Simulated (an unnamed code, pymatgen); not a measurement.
# TlCuIF: calculated diffraction lines

Space group P4/mmm (no. 123), a = 5.3869 Å, c = 4.9391 Å.

```
site  atom    x    y    z
  1a    Tl    0    0    0
  1c     I  1/2  1/2    0
  1d    Cu  1/2  1/2  1/2
  1b     F    0    0  1/2
```

A made-up structure: cell and coordinates come from a PBE relaxation of a made-up starting structure.

Q: Which lines appear with neutrons of λ = 1.594 Å between 0° and 85°, and how strong are they (lines of intensity 0.1 or more; no thermal factor)?

```tsv
2θ (°)	d (Å)	I	hkl
17.016	5.3869	0.5	100
24.155	3.8091	100.0	110
25.292	3.6405	7.5	101
34.423	2.6934	51.2	200
37.657	2.4695	21.7	002
38.638	2.4091	0.2	210
41.591	2.2449	0.2	102
43.195	2.1653	5.6	211
45.241	2.0722	62.7	112
49.476	1.9046	26.9	220
51.934	1.8202	49.7	202
55.055	1.7245	0.2	212
55.792	1.7035	44.3	310
56.365	1.6876	1.8	301
60.823	1.5745	1.6	103
63.803	1.5081	36.1	222
67.741	1.4301	2.7	321
69.274	1.4022	64.4	312
71.796	1.3593	2.5	213
72.571	1.3467	15.2	400
77.141	1.2783	0.1	322
77.762	1.2697	14.0	330
78.248	1.2631	2.3	411
80.401	1.2348	6.7	004
82.109	1.2135	1.1	303
82.853	1.2045	26.1	420
84.766	1.1823	25.5	402
```

The strongest lines are 110 at 24.16°, 312 at 69.27° and 112 at 45.24°. Calculated with pymatgen: kinematic powder neutron diffraction, constant wavelength, bound coherent scattering lengths of natural elements, Lorentz factor 1/(sin² θ cos θ), nuclear scattering alone.

Intensity goes as |F|² × multiplicity × Lorentz factor, with F = Σ b exp(−B s²) × Σ exp 2πi(hx + ky + lz) over the elements, s = sin θ/λ (b in fm):

| hkl | s (Å⁻¹) | Tl: b·T × phase sum | I: b·T × phase sum | Cu: b·T × phase sum | F: b·T × phase sum | abs F | m | L | I |
| --- | --- | --- | --- | --- | --- | --- | --- | --- | --- |
| 110 | 0.131 | 8.78 × (1.00) | 5.28 × (1.00) | 7.72 × (1.00) | 5.65 × (1.00) | 27.4 | 4 | 23.4 | 100.0 |
| 220 | 0.263 | 8.78 × (1.00) | 5.28 × (1.00) | 7.72 × (1.00) | 5.65 × (1.00) | 27.4 | 4 | 6.3 | 26.9 |
| 202 | 0.275 | 8.78 × (1.00) | 5.28 × (1.00) | 7.72 × (1.00) | 5.65 × (1.00) | 27.4 | 8 | 5.8 | 49.7 |

For 110, |F| is 100 % of what all atoms in phase would give; for 110 it is 100 %.

Measured cost of the runs behind these results (TlCuIF), all on 4 threads of Intel Xeon Platinum 8375C at 2.90GHz (Ice Lake), shared host:

| program | run | level | atoms | k-mesh | cutoff | wall time |
| --- | --- | --- | --- | --- | --- | --- |
| pymatgen | neutron powder pattern | – | – | – | – | 1.2 s |
| unnamed code | cell relaxation | PBE, spin-polarised | 4 | 6×6×4 | 420 eV | 57 s |

[Logs are printed without paths, hosts, clocks, repeated set-up lines and the standing remarks that a program may print on its own settings, such as how far it seeks lower states.]

[A formula made up here can match a known compound.]
